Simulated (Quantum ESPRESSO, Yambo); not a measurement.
# Beyond one shot: AlN (honeycomb monolayer), part 2 of 2

How far does self-consistency move the gap of AlN (honeycomb monolayer)?

Quantum ESPRESSO 7.5 and Yambo 5.3.0; PBE and many-body steps on it, plane waves. Known limits of the many-body steps: not at the basis limit.

So far. Step 5 (evGW0, cycle 1): Against G0W0 in Yambo (6×6×1 mesh, 59 bands, screening to 129.3 eV, Godby-Needs plasmon pole), the gap moves by +0.215 eV. Step 6 (evGW0, cycle 2): Against the cycle before, the gap moves by +0.019 eV.

### 7. evGW0, cycle 3

Level of this step: evGW0 on PBE, plane waves, norm-conserving pseudopotentials (Yambo).

gw4.in

```
HF_and_locXC
gw0
dyson
ppa
em1d
rim_cut
rim_w
RandQpts= 3000000
RandGvec= 100 RL
CUTGeo= "slab z"
RandGvecW= 9 RL
EXXRLvcs= 72 Ry
VXCRLvcs= 288 Ry
Chimod= "HARTREE"
% BndsRnXp
 1 | 59 |
%
NGsBlkXp= 9.5 Ry
% LongDrXp
 1 | 1 | 0 |
%
% GbndRnge
 1 | 59 |
%
DysSolver= "n"
ExtendOut
PPAPntXp= 27.21138 eV
% QPkrange
 1 | 7 | 2 | 8 |
%
GfnQPdb= "E < ./gw3_fix/ndb.QP"
```

Command:

```sh
$ OMP_NUM_THREADS=1 mpirun -n 8 yambo -F gw4.in -J gw4,gw1_W -C gw4 > gw4.log
```

What it wrote:

```text
 Yambo, version 5.3.0

 [02] CORE Variables Setup
 =========================

  [... cell, symmetries and grids as in the set-up ...]

  [02.05] Energies & Occupations
  ==============================

  [X] === General ===
  [X] Electronic Temperature                        :  0.000000  0.000000 [eV K]
  [X] Bosonic    Temperature                        :  0.000000  0.000000 [eV K]
  [X] Finite Temperature mode                       : no
  [X] El. density                                   :  0.67472E+23 [cm-3]
[...]
Sx RL components                                 :   8177

  QP @ state[ 1 ] K range                          :   1   7
  QP @ state[ 1 ] b range                          :   2   8
  GF energies kind                                 : Perdew, Burke & Ernzerhof(X)+Perdew, Burke & Ernzerhof(C)+ E < ./gw1/ndb.QP + @E Fit+ E < ./gw2_fix/
  GF WF`s kind                                     : Perdew, Burke & Ernzerhof(X)+Perdew, Burke & Ernzerhof(C)
  Xs energies kind                                 : Perdew, Burke & Ernzerhof(X)+Perdew, Burke & Ernzerhof(C)
  Xs WF`s kind                                     : Perdew, Burke & Ernzerhof(X)+Perdew, Burke & Ernzerhof(C)

 [16] Game Over & Game summary
```

This step gave:

```
quasiparticle gap on the mesh                         : 5.293 eV
gap of the density functional on the mesh             : 2.907 eV
k of the valence top                                  : 0.3333, 0.3333, 0
k of the conduction bottom                            : 0, 0, 0
least direct quasiparticle gap on the computed points : 5.911 eV
```

Against the cycle before, the gap moves by +0.002 eV.

The program's own table gives 5.553 eV, which is too large where the input levels are shifted: this version takes Σc at the unshifted level E₀, yet steps from the shifted one. The value above is the Newton step from E₀, E₀ + Z(Σc + Σx − Vxc), rebuilt from the printed columns.

### 8. evGW, cycle 1

This step: evGW on PBE, plane waves, norm-conserving pseudopotentials.

gw5.in, as its differences from gw4.in of step 7:

```diff
@@ -30,2 +30,3 @@
 %
-GfnQPdb= "E < ./gw3_fix/ndb.QP"
+GfnQPdb= "E < ./gw1/ndb.QP"
+XfnQPdb= "E < ./gw1/ndb.QP"
```

Command:

```sh
$ OMP_NUM_THREADS=1 mpirun -n 8 yambo -F gw5.in -J gw5 -C gw5 > gw5.log
```

What it wrote:

```text
 Yambo, version 5.3.0

 [02] CORE Variables Setup
 =========================

  [... cell, symmetries and grids as in the set-up ...]

  [02.05] Energies & Occupations
  ==============================

  [X] === General ===
  [X] Electronic Temperature                        :  0.000000  0.000000 [eV K]
  [X] Bosonic    Temperature                        :  0.000000  0.000000 [eV K]
  [X] Finite Temperature mode                       : no
  [X] El. density                                   :  0.67472E+23 [cm-3]
[...]
Sx RL components                                 :   8177

  QP @ state[ 1 ] K range                          :   1   7
  QP @ state[ 1 ] b range                          :   2   8
  GF energies kind                                 : Perdew, Burke & Ernzerhof(X)+Perdew, Burke & Ernzerhof(C)+ E < ./gw1/ndb.QP + @E Fit
  GF WF`s kind                                     : Perdew, Burke & Ernzerhof(X)+Perdew, Burke & Ernzerhof(C)
  Xs energies kind                                 : Perdew, Burke & Ernzerhof(X)+Perdew, Burke & Ernzerhof(C)
  Xs WF`s kind                                     : Perdew, Burke & Ernzerhof(X)+Perdew, Burke & Ernzerhof(C)

 [18] Game Over & Game summary
```

This step gave:

| Item | Value |
| --- | --- |
| quasiparticle gap on the mesh | 5.712 eV |
| gap of the density functional on the mesh | 2.907 eV |
| k of the valence top | 0.3333, 0.3333, 0 |
| k of the conduction bottom | 0, 0, 0 |
| least direct quasiparticle gap on the computed points | 6.341 eV |

Against G0W0 in Yambo (6×6×1 mesh, 59 bands, screening to 129.3 eV, Godby-Needs plasmon pole), the gap moves by +0.654 eV.

The program's own table gives 5.909 eV, which is too large where the input levels are shifted: this version takes Σc at the unshifted level E₀, yet steps from the shifted one. The value above is the Newton step from E₀, E₀ + Z(Σc + Σx − Vxc), rebuilt from the printed columns.

### 9. evGW, cycle 2

gw6.in, as its differences from gw5.in of step 8:

```diff
@@ -30,3 +30,3 @@
 %
-GfnQPdb= "E < ./gw1/ndb.QP"
-XfnQPdb= "E < ./gw1/ndb.QP"
+GfnQPdb= "E < ./gw5_fix/ndb.QP"
+XfnQPdb= "E < ./gw5_fix/ndb.QP"
```

Command:

```sh
$ OMP_NUM_THREADS=1 mpirun -n 8 yambo -F gw6.in -J gw6 -C gw6 > gw6.log
```

What it wrote:

```text
 Yambo, version 5.3.0

 [02] CORE Variables Setup
 =========================

  [... cell, symmetries and grids as in the set-up ...]

  [02.05] Energies & Occupations
  ==============================

  [X] === General ===
  [X] Electronic Temperature                        :  0.000000  0.000000 [eV K]
  [X] Bosonic    Temperature                        :  0.000000  0.000000 [eV K]
  [X] Finite Temperature mode                       : no
  [X] El. density                                   :  0.67472E+23 [cm-3]
[...]
Sx RL components                                 :   8177

  QP @ state[ 1 ] K range                          :   1   7
  QP @ state[ 1 ] b range                          :   2   8
  GF energies kind                                 : Perdew, Burke & Ernzerhof(X)+Perdew, Burke & Ernzerhof(C)+ E < ./gw1/ndb.QP + @E Fit+ E < ./gw5_fix/
  GF WF`s kind                                     : Perdew, Burke & Ernzerhof(X)+Perdew, Burke & Ernzerhof(C)
  Xs energies kind                                 : Perdew, Burke & Ernzerhof(X)+Perdew, Burke & Ernzerhof(C)
  Xs WF`s kind                                     : Perdew, Burke & Ernzerhof(X)+Perdew, Burke & Ernzerhof(C)

 [18] Game Over & Game summary
```

This step gave:

- quasiparticle gap on the mesh: 5.869 eV
- gap of the density functional on the mesh: 2.907 eV
- k of the valence top: 0.3333, 0.3333, 0
- k of the conduction bottom: 0, 0, 0
- least direct quasiparticle gap on the computed points: 6.514 eV

Against the cycle before, the gap moves by +0.157 eV.

The program's own table gives 6.103 eV, which is too large where the input levels are shifted: this version takes Σc at the unshifted level E₀, yet steps from the shifted one. The value above is the Newton step from E₀, E₀ + Z(Σc + Σx − Vxc), rebuilt from the printed columns.

### 10. evGW, cycle 3

gw7.in, as its differences from gw6.in of step 9:

```diff
@@ -30,3 +30,3 @@
 %
-GfnQPdb= "E < ./gw5_fix/ndb.QP"
-XfnQPdb= "E < ./gw5_fix/ndb.QP"
+GfnQPdb= "E < ./gw6_fix/ndb.QP"
+XfnQPdb= "E < ./gw6_fix/ndb.QP"
```

Command:

```sh
$ OMP_NUM_THREADS=1 mpirun -n 8 yambo -F gw7.in -J gw7 -C gw7 > gw7.log
```

What it wrote:

```text
 Yambo, version 5.3.0

 [02] CORE Variables Setup
 =========================

  [... cell, symmetries and grids as in the set-up ...]

  [02.05] Energies & Occupations
  ==============================

  [X] === General ===
  [X] Electronic Temperature                        :  0.000000  0.000000 [eV K]
  [X] Bosonic    Temperature                        :  0.000000  0.000000 [eV K]
  [X] Finite Temperature mode                       : no
  [X] El. density                                   :  0.67472E+23 [cm-3]
[...]
Sx RL components                                 :   8177

  QP @ state[ 1 ] K range                          :   1   7
  QP @ state[ 1 ] b range                          :   2   8
  GF energies kind                                 : Perdew, Burke & Ernzerhof(X)+Perdew, Burke & Ernzerhof(C)+ E < ./gw1/ndb.QP + @E Fit+ E < ./gw5_fix/
  GF WF`s kind                                     : Perdew, Burke & Ernzerhof(X)+Perdew, Burke & Ernzerhof(C)
  Xs energies kind                                 : Perdew, Burke & Ernzerhof(X)+Perdew, Burke & Ernzerhof(C)
  Xs WF`s kind                                     : Perdew, Burke & Ernzerhof(X)+Perdew, Burke & Ernzerhof(C)

 [18] Game Over & Game summary
```

Numbers from this step:

| Property | Result |
| --- | --- |
| quasiparticle gap on the mesh | 5.905 eV |
| gap of the density functional on the mesh | 2.907 eV |
| k of the valence top | 0.3333, 0.3333, 0 |
| k of the conduction bottom | 0, 0, 0 |
| least direct quasiparticle gap on the computed points | 6.555 eV |

Against the cycle before, the gap moves by +0.036 eV.

The program's own table gives 6.147 eV, which is too large where the input levels are shifted: this version takes Σc at the unshifted level E₀, yet steps from the shifted one. The value above is the Newton step from E₀, E₀ + Z(Σc + Σx − Vxc), rebuilt from the printed columns.

### 11. evGW, cycle 4

gw8.in, as its differences from gw7.in of step 10:

```diff
@@ -30,3 +30,3 @@
 %
-GfnQPdb= "E < ./gw6_fix/ndb.QP"
-XfnQPdb= "E < ./gw6_fix/ndb.QP"
+GfnQPdb= "E < ./gw7_fix/ndb.QP"
+XfnQPdb= "E < ./gw7_fix/ndb.QP"
```

Command:

```sh
$ OMP_NUM_THREADS=1 mpirun -n 8 yambo -F gw8.in -J gw8 -C gw8 > gw8.log
```

What it wrote:

```text
 Yambo, version 5.3.0

 [02] CORE Variables Setup
 =========================

  [... cell, symmetries and grids as in the set-up ...]

  [02.05] Energies & Occupations
  ==============================

  [X] === General ===
  [X] Electronic Temperature                        :  0.000000  0.000000 [eV K]
  [X] Bosonic    Temperature                        :  0.000000  0.000000 [eV K]
  [X] Finite Temperature mode                       : no
  [X] El. density                                   :  0.67472E+23 [cm-3]
[...]
Sx RL components                                 :   8177

  QP @ state[ 1 ] K range                          :   1   7
  QP @ state[ 1 ] b range                          :   2   8
  GF energies kind                                 : Perdew, Burke & Ernzerhof(X)+Perdew, Burke & Ernzerhof(C)+ E < ./gw1/ndb.QP + @E Fit+ E < ./gw5_fix/
  GF WF`s kind                                     : Perdew, Burke & Ernzerhof(X)+Perdew, Burke & Ernzerhof(C)
  Xs energies kind                                 : Perdew, Burke & Ernzerhof(X)+Perdew, Burke & Ernzerhof(C)
  Xs WF`s kind                                     : Perdew, Burke & Ernzerhof(X)+Perdew, Burke & Ernzerhof(C)

 [18] Game Over & Game summary
```

This step gave:

- quasiparticle gap on the mesh: 5.914 eV
- gap of the density functional on the mesh: 2.907 eV
- k of the valence top: 0.3333, 0.3333, 0
- k of the conduction bottom: 0, 0, 0
- least direct quasiparticle gap on the computed points: 6.565 eV

Against the cycle before, the gap moves by +0.008 eV.

The program's own table gives 6.157 eV, which is too large where the input levels are shifted: this version takes Σc at the unshifted level E₀, yet steps from the shifted one. The value above is the Newton step from E₀, E₀ + Z(Σc + Σx − Vxc), rebuilt from the printed columns.

### 12. Side by side

| run | mesh | bands | screening cutoff (eV) | DFT gap (eV) | gap on the mesh (eV) | direct (eV) |
| --- | --- | --- | --- | --- | --- | --- |
| G0W0 | 6×6×1 | 59 | 129.3 | 2.907 | 5.058 | 5.670 |
| evGW0, cycle 1 | 6×6×1 | 59 | 129.3 | 2.907 | 5.273 | 5.887 |
| evGW0, cycle 2 | 6×6×1 | 59 | 129.3 | 2.907 | 5.292 | 5.909 |
| evGW0, cycle 3 | 6×6×1 | 59 | 129.3 | 2.907 | 5.293 | 5.911 |
| evGW, cycle 1 | 6×6×1 | 59 | 129.3 | 2.907 | 5.712 | 6.341 |
| evGW, cycle 2 | 6×6×1 | 59 | 129.3 | 2.907 | 5.869 | 6.514 |
| evGW, cycle 3 | 6×6×1 | 59 | 129.3 | 2.907 | 5.905 | 6.555 |
| evGW, cycle 4 | 6×6×1 | 59 | 129.3 | 2.907 | 5.914 | 6.565 |

### 13. What came out

```
G0W0           : 5.058 eV
evGW0, cycle 1 : 5.273 eV
evGW0, cycle 2 : 5.292 eV
evGW0, cycle 3 : 5.293 eV
evGW, cycle 1  : 5.712 eV
evGW, cycle 2  : 5.869 eV
evGW, cycle 3  : 5.905 eV
evGW, cycle 4  : 5.914 eV
known limits   : not at the basis limit
```

evGW0 ends at 5.29 eV, +0.24 eV from G0W0, after 3 cycles; the last moved the gap by 0.002 eV. evGW ends at 5.91 eV, +0.86 eV from G0W0, after 4 cycles; the last moved the gap by 0.008 eV. Bands and cutoff are finite, so the gap is not at the basis limit. The miss can reach some tenths of an eV and take either sign; the mesh is an error of its own.

[Paths, hosts, dates, memory and timing lines, banners, echoed tables and standing remarks are left out of the program output.]

[Logs are printed without paths, hosts, clocks, repeated set-up lines and the standing remarks that a program may print on its own settings, such as how far it seeks lower states.]

[Runs of the session that timed out or met a known fault of the program may be left out.]

[Hosts, paths, dates, database ids (printed as entryN), source tags and the programs' standing remarks are cut or masked in the printed files.]
